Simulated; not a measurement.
# How the conductance of Ag/AlN/Ag changes with thickness, part 2 of 6

Wanted: T(E), the conductance and its decay constant for Ag/AlN/Ag. Both electrodes are Ag fcc(001); the barrier is AlN rock salt(001) (non-polar). In the first transport cell, after relaxation, the nearest pair of electrode and barrier is Ag–N at 2.61 Å, along the normal, at the lower face and Ag–N at 2.61 Å, along the normal, at the upper one. All share a net of side 2.878 Å, which strains the lower electrode by -1.9 % and the barrier by +0.0 %, against typed lattice constants near PBE's. The first steps treat the bulk electrodes alone.

PBE DFT, plane waves, PAW files (the session's first sound run).

So far: Set-up; Layer spacing of the electrode.

**3. Relaxing the interfaces**

System of this step: Ag/AlN/Ag. The cell holds 16 atoms: 8 Ag, 4 N and 4 Al. Its edges and angles: a = 2.878 Å, b = 2.878 Å, c = 39.143 Å, α = 90.0°, β = 90.0°, γ = 90.0°. Vacuum lies along c.

Tunnelling depends exponentially on distance, so the interfaces are relaxed first. A short slab in vacuum serves: only the barrier and the layers next to it are taken over, and later cells can add or drop layers in the barrier's middle. The dipole correction removes the field that unlike faces would set up across the vacuum.

Input file input.yaml:

```yaml
crystal:
  lattice:
    - [2.878, 0.0, 0.0]
    - [0.0, 2.878, 0.0]
    - [0.0, 0.0, 39.1426641076]
  atoms:
    - { symbol: Ag, position: [0.5, 0.5, 0.20438057] }
    - { symbol: Ag, position: [0.0, 0.0, 0.2581061588] }
    - { symbol: Ag, position: [0.5, 0.5, 0.3118317477] }
    - { symbol: Ag, position: [0.0, 0.0, 0.3655573365] }
    - { symbol: "N", position: [0.0, 0.0, 0.422017469] }
    - { symbol: Al, position: [0.5, 0.5, 0.422017469] }
    - { symbol: "N", position: [0.5, 0.5, 0.474005823] }
    - { symbol: Al, position: [0.0, 0.0, 0.474005823] }
    - { symbol: "N", position: [0.0, 0.0, 0.525994177] }
    - { symbol: Al, position: [0.5, 0.5, 0.525994177] }
    - { symbol: "N", position: [0.5, 0.5, 0.577982531] }
    - { symbol: Al, position: [0.0, 0.0, 0.577982531] }
    - { symbol: Ag, position: [0.5, 0.5, 0.6344426635] }
    - { symbol: Ag, position: [0.0, 0.0, 0.6881682523] }
    - { symbol: Ag, position: [0.5, 0.5, 0.7418938412] }
    - { symbol: Ag, position: [0.0, 0.0, 0.79561943] }
kpoints:
  mp_grid: { grid: [8, 8, 1] }
scf:
  occupations: { method: fermi_dirac, width: 0.1 }
  max_iter: 150
hamiltonian:
  xc: pbe
efield:
  axis: 3
  dipole_correction: true
relax:
  f_tol: 0.04
  max_steps: 60
output:
  forces: true
```

Launch:

```sh
> dft run input.yaml --threads 4 --pin off --max-ram 10240MiB --backend cpu --events-out ev --progress --plain --runs-dir out
```

Numbers of over 12 decimals in the logs are rounded to 6 here.

The log of the run:

```text
[...]
Crystal: 16 atoms, lattice volume = 324.214 Å³
Basis set: ecut = 420 eV, 6319 PW (Γ), exchange–correlation on 40×40×540 points (8 copies of the dense FFT grid, shifted against one another)
Bands: 111, of which v1, the nominal top of the filled ones, is band 92 counted from 1 (91 counted from 0)
Symmetry: 8 space group operations
k-points: 15 of 64
[...]
SCF iter   1: F=—  HF=-64416.954279 eV  |F-HF|=—  |Δ(HF+E_count)|=         —  Δρ=2.93e-3  dr2=2.11e-1  ethr=1.77e-3  p=0.000 e·Å  D=2.79e-14 V/Å  ΔV_dip=-0.00 eV  dr2_dipole=4.00e-7  V_vac-E_F(+/−)=4.25/4.25 eV  ⟨swp⟩=8.3  Hψ=7005  notcnv=0  defer=51
efield: sawtooth ramp at fractional position 0.9500 (placed from the atoms, in the widest stretch of the axis that holds none; the zero of the levels goes with the place), width 0.1000; the density the first Hamiltonian is built on has a dipole p = 0.000 e·Å; the dipole correction subtracts the counter field D = 2.79e-14 V/Å, which shifts the + side's vacuum level by -0.00 eV against the − side's; the planar-averaged density in the ramp window peaks in size at 3.6e-5 e/Å³
[...]
SCF iter   2: F=—  HF=-64416.971253 eV  |F-HF|=—  |Δ(HF+E_count)|=   1.70e-2  Δρ=3.38e-3  dr2=9.12e-2  ethr=1.15e-4  p=-0.000 e·Å  D=-4.95e-7 V/Å  ΔV_dip=0.00 eV  dr2_dipole=5.99e-7  V_vac-E_F(+/−)=4.32/4.32 eV  ⟨swp⟩=2.3  Hψ=2923  notcnv=0  defer=123
[...]
SCF iter   6: F=-64416.953647 eV  HF=-64416.953647 eV  |F-HF|=7.60e-8  |Δ(HF+E_count)|=   3.32e-6  Δρ=1.74e-5  dr2=1.06e-6  ethr=9.29e-9  p=0.000 e·Å  D=9.78e-8 V/Å  ΔV_dip=-0.00 eV  dr2_dipole=2.62e-13  V_vac-E_F(+/−)=4.30/4.30 eV  ⟨swp⟩=2.7  Hψ=6410  notcnv=0
SCF 1 converged in 6 iterations: F = -64416.953647 eV  dr2 = 1.06e-6
[...]
relax step   1: F+E_penalty+E_count = -64416.95364692 eV  Δ(F+E_penalty+E_count) = +0.000e0 eV  max|allowed force component| = 1.466e0 eV/Å  Δτ_max = 0.0000 Å  (6 SCF iters, dr2 threshold 4.00e-5 eV, accepted)
[...]
SCF iter   1: F=—  HF=-64417.328608 eV  |F-HF|=—  |Δ(HF+E_count)|=         —  Δρ=7.78e-3  dr2=2.93e-1  ethr=1.60e-4  p=0.000 e·Å  D=9.78e-8 V/Å  ΔV_dip=-0.00 eV  dr2_dipole=1.85e-12  V_vac-E_F(+/−)=4.30/4.30 eV  ⟨swp⟩=1.8  Hψ=6681  notcnv=0  defer=119
efield: sawtooth ramp at fractional position 0.9500 (handed on by an earlier solve), width 0.1000; the density the first Hamiltonian is built on has a dipole p = 0.000 e·Å; the dipole correction subtracts the counter field D = 9.78e-8 V/Å, which shifts the + side's vacuum level by -0.00 eV against the − side's; the planar-averaged density in the ramp window peaks in size at 8.6e-6 e/Å³
[...]
SCF iter   2: F=—  HF=-64417.313858 eV  |F-HF|=—  |Δ(HF+E_count)|=   1.48e-2  Δρ=6.45e-3  dr2=5.02e-1  ethr=1.59e-4  p=-0.000 e·Å  D=-3.74e-7 V/Å  ΔV_dip=0.00 eV  dr2_dipole=1.69e-11  V_vac-E_F(+/−)=4.10/4.10 eV  ⟨swp⟩=2.3  Hψ=3074  notcnv=0  defer=119
[...]
SCF iter   6: F=-64417.259586 eV  HF=-64417.259586 eV  |F-HF|=5.39e-7  |Δ(HF+E_count)|=   2.13e-6  Δρ=3.49e-5  dr2=3.60e-6  ethr=5.43e-8  p=-0.000 e·Å  D=-7.83e-8 V/Å  ΔV_dip=0.00 eV  dr2_dipole=1.44e-12  V_vac-E_F(+/−)=4.24/4.24 eV  ⟨swp⟩=3.0  Hψ=6216  notcnv=0
SCF 2 converged in 6 iterations: F = -64417.259586 eV  dr2 = 3.60e-6
relax step   2: F+E_penalty+E_count = -64417.25958580 eV  Δ(F+E_penalty+E_count) = -3.059e-1 eV  max|allowed force component| = 5.535e-1 eV/Å  Δτ_max = 0.1950 Å  (6 SCF iters, dr2 threshold 1.00e-4 eV, accepted)
SCF iter   1: F=—  HF=-64417.436694 eV  |F-HF|=—  |Δ(HF+E_count)|=         —  Δρ=7.76e-3  dr2=3.22e-1  ethr=1.59e-3  p=-0.000 e·Å  D=-7.83e-8 V/Å  ΔV_dip=0.00 eV  dr2_dipole=6.47e-11  V_vac-E_F(+/−)=4.25/4.25 eV  ⟨swp⟩=5.6  Hψ=4638  notcnv=0  defer=102
[...]
SCF iter   6: F=-64417.360276 eV  HF=-64417.360278 eV  |F-HF|=1.60e-6  |Δ(HF+E_count)|=   1.80e-5  Δρ=4.71e-5  dr2=8.56e-6  ethr=1.04e-8  p=0.000 e·Å  D=4.42e-8 V/Å  ΔV_dip=-0.00 eV  dr2_dipole=2.43e-12  V_vac-E_F(+/−)=4.22/4.22 eV  ⟨swp⟩=3.8  Hψ=6942  notcnv=0
SCF 3 converged in 6 iterations: F = -64417.360276 eV  dr2 = 8.56e-6
[...]
relax step   3: F+E_penalty+E_count = -64417.36027624 eV  Δ(F+E_penalty+E_count) = -1.007e-1 eV  max|allowed force component| = 3.620e-1 eV/Å  Δτ_max = 0.1886 Å  (6 SCF iters, dr2 threshold 1.91e-5 eV, accepted)
[...]
relax step   4: F+E_penalty+E_count = -64417.36672103 eV  Δ(F+E_penalty+E_count) = -6.445e-3 eV  max|allowed force component| = 3.905e-1 eV/Å  Δτ_max = 0.0847 Å  (6 SCF iters, dr2 threshold 1.87e-5 eV, accepted)
[...]
relax step   5: F+E_penalty+E_count = -64417.38228665 eV  Δ(F+E_penalty+E_count) = -1.557e-2 eV  max|allowed force component| = 3.105e-2 eV/Å  Δτ_max = 0.0200 Å  (5 SCF iters, dr2 threshold 6.52e-5 eV, accepted)
[...]
SCF iter   4: F=-64417.382291 eV  HF=-64417.382291 eV  |F-HF|=2.57e-8  |Δ(HF+E_count)|=   4.69e-9  Δρ=2.67e-6  dr2=3.76e-8  ethr=5.43e-11  p=0.000 e·Å  D=6.78e-9 V/Å  ΔV_dip=-0.00 eV  dr2_dipole=2.95e-12  V_vac-E_F(+/−)=4.20/4.20 eV  ⟨swp⟩=5.0  Hψ=6097  notcnv=0
SCF 6 converged in 4 iterations: F = -64417.382291 eV  dr2 = 3.76e-8
relax step   6: F+E_penalty+E_count = -64417.38229089 eV  Δ(F+E_penalty+E_count) = -4.238e-6 eV  max|allowed force component| = 3.161e-2 eV/Å  Δτ_max = 0.0000 Å  (4 SCF iters, accepted)
SCF converged after 4 iterations
Free energy (F): -64417.382291 eV
[...]
Internal energy: -64417.288591 eV  (E = F + TS)
E sigma→0 (E₀):  -64417.335441 eV
Entropy (-TS):   -0.093700 eV (-5.856 meV/atom)
Fermi energy:    8.419034 eV
Dipole field:    D = -0.000002 V/Å  (p = -0.000003 e·Å, saw-weighted, corrected)
Work function:   Φ+ = 4.1968 eV   Φ− = 4.1968 eV
Levels:          The Fermi level and band energies are counted from a zero that moves with the ramp; work functions are not
[...]
--- Forces (eV/Å), atoms counted from 1 ---
  atom   1  Ag     0.00000000     0.00000000     0.00280913
  atom   2  Ag    -0.00000000     0.00000000    -0.00368440
  atom   3  Ag     0.00000000     0.00000000    -0.00090064
  atom   4  Ag     0.00000000     0.00000000     0.01102816
  atom   5  N      0.00000000     0.00000000    -0.01020360
  atom   6  Al     0.00000000     0.00000000     0.01490584
  atom   7  N     -0.00000000     0.00000000    -0.00567631
  atom   8  Al     0.00000000     0.00000000    -0.03158868
  atom   9  N      0.00000000     0.00000000     0.00566430
  atom  10  Al     0.00000000     0.00000000     0.03160555
  atom  11  N      0.00000000     0.00000000     0.01020344
  atom  12  Al     0.00000000     0.00000000    -0.01490668
  atom  13  Ag     0.00000000     0.00000000    -0.01103120
  atom  14  Ag    -0.00000000     0.00000000     0.00090053
  atom  15  Ag    -0.00000000     0.00000000     0.00368475
  atom  16  Ag    -0.00000000     0.00000000    -0.00280965
  max |Σ_I F_I| component: 5.43e-7 eV/Å
--- Relaxed structure (6 steps of the walk, 6 accepted, 0 SCFs on fresh bases) ---
  F+E_penalty+E_count = -64417.38229089 eV   max|allowed force component| = 3.161e-2 eV/Å
  atoms:
    - { symbol: Ag, position: [0.5, 0.5, 0.193789] }
    - { symbol: Ag, position: [0, 0.0, 0.247110] }
    - { symbol: Ag, position: [0.5, 0.5, 0.301718] }
    - { symbol: Ag, position: [0, 0.0, 0.354839] }
    - { symbol: N, position: [0, 0.0, 0.421586] }
    - { symbol: Al, position: [0.5, 0.5, 0.421820] }
    - { symbol: N, position: [0.5, 0.5, 0.473997] }
    - { symbol: Al, position: [0, 0.0, 0.474012] }
    - { symbol: N, position: [0, 0.0, 0.526003] }
    - { symbol: Al, position: [0.5, 0.5, 0.525988] }
    - { symbol: N, position: [0.5, 0.5, 0.578414] }
    - { symbol: Al, position: [0, 0.0, 0.578180] }
    - { symbol: Ag, position: [0.5, 0.5, 0.645161] }
    - { symbol: Ag, position: [0, 0.0, 0.698282] }
    - { symbol: Ag, position: [0.5, 0.5, 0.752890] }
    - { symbol: Ag, position: [0, 0.0, 0.806211] }
```

Wall time 48 s (4 threads of Arm Neoverse V2, shared host); peak memory 1.1 GiB.

Relaxation path:

| step | energy less that of the first step (eV) | largest force component (eV/Å) |
| --- | --- | --- |
| 1 | 0.0000 | 1.4660 |
| 2 | -0.3059 | 0.5535 |
| 3 | -0.4066 | 0.3620 |
| 4 | -0.4131 | 0.3905 |
| 5 | -0.4286 | 0.0310 |
| 6 | -0.4286 | 0.0316 |

Forces are held to the 8 operations that the run works with; a distortion that breaks them can't arise in this run.

The atoms that moved most (Å):

| atom | dx | dy | dz | length |
| --- | --- | --- | --- | --- |
| Ag15 | 0.000 | 0.000 | 0.430 | 0.430 |
| Ag2 | 0.000 | 0.000 | -0.430 | 0.430 |
| Ag13 | 0.000 | 0.000 | 0.420 | 0.420 |
| Ag4 | 0.000 | 0.000 | -0.420 | 0.420 |
| Ag16 | 0.000 | 0.000 | 0.415 | 0.415 |
| Ag1 | 0.000 | 0.000 | -0.415 | 0.415 |
| Ag14 | 0.000 | 0.000 | 0.396 | 0.396 |
| Ag3 | 0.000 | 0.000 | -0.396 | 0.396 |

The relaxed structure:

```cif
data_structure
_symmetry_space_group_name_H-M 'P 1'
_symmetry_Int_Tables_number 1
_cell_length_a 2.8780
_cell_length_b 2.8780
_cell_length_c 39.1427
_cell_angle_alpha 90.000
_cell_angle_beta 90.000
_cell_angle_gamma 90.000
_cell_volume 324.21
loop_
_atom_site_label
_atom_site_type_symbol
_atom_site_fract_x
_atom_site_fract_y
_atom_site_fract_z
_atom_site_occupancy
Ag1 Ag 0.50000 0.50000 0.19379 1
Ag2 Ag 0.00000 0.00000 0.24711 1
Ag3 Ag 0.50000 0.50000 0.30172 1
Ag4 Ag 0.00000 0.00000 0.35484 1
N5 N 0.00000 0.00000 0.42159 1
Al6 Al 0.50000 0.50000 0.42182 1
N7 N 0.50000 0.50000 0.47400 1
Al8 Al 0.00000 0.00000 0.47401 1
N9 N 0.00000 0.00000 0.52600 1
Al10 Al 0.50000 0.50000 0.52599 1
N11 N 0.50000 0.50000 0.57841 1
Al12 Al 0.00000 0.00000 0.57818 1
Ag13 Ag 0.50000 0.50000 0.64516 1
Ag14 Ag 0.00000 0.00000 0.69828 1
Ag15 Ag 0.50000 0.50000 0.75289 1
Ag16 Ag 0.00000 0.00000 0.80621 1
```

This step gave:

| Quantity | Value |
| --- | --- |
| free energy | -64417.3823 eV |
| Fermi energy | 8.419 eV |
| work function, upper face | 4.197 eV |
| work function, lower face | 4.197 eV |
| dipole moment | -3.24e-6 e·Å |
| dipole field | -1.81e-6 V/Å |

The largest force component on a free atom ends at 0.032 eV/Å. The work functions of the outer faces are 4.20 and 4.20 eV.

(Continued in part 3 of 6.)

[Logs are printed without paths, hosts, clocks, repeated set-up lines and the standing remarks that a program may print on its own settings, such as how far it seeks lower states.]

[Hosts, paths, dates, database ids (printed as entryN), source tags and the programs' standing remarks are cut or masked in the printed files.]
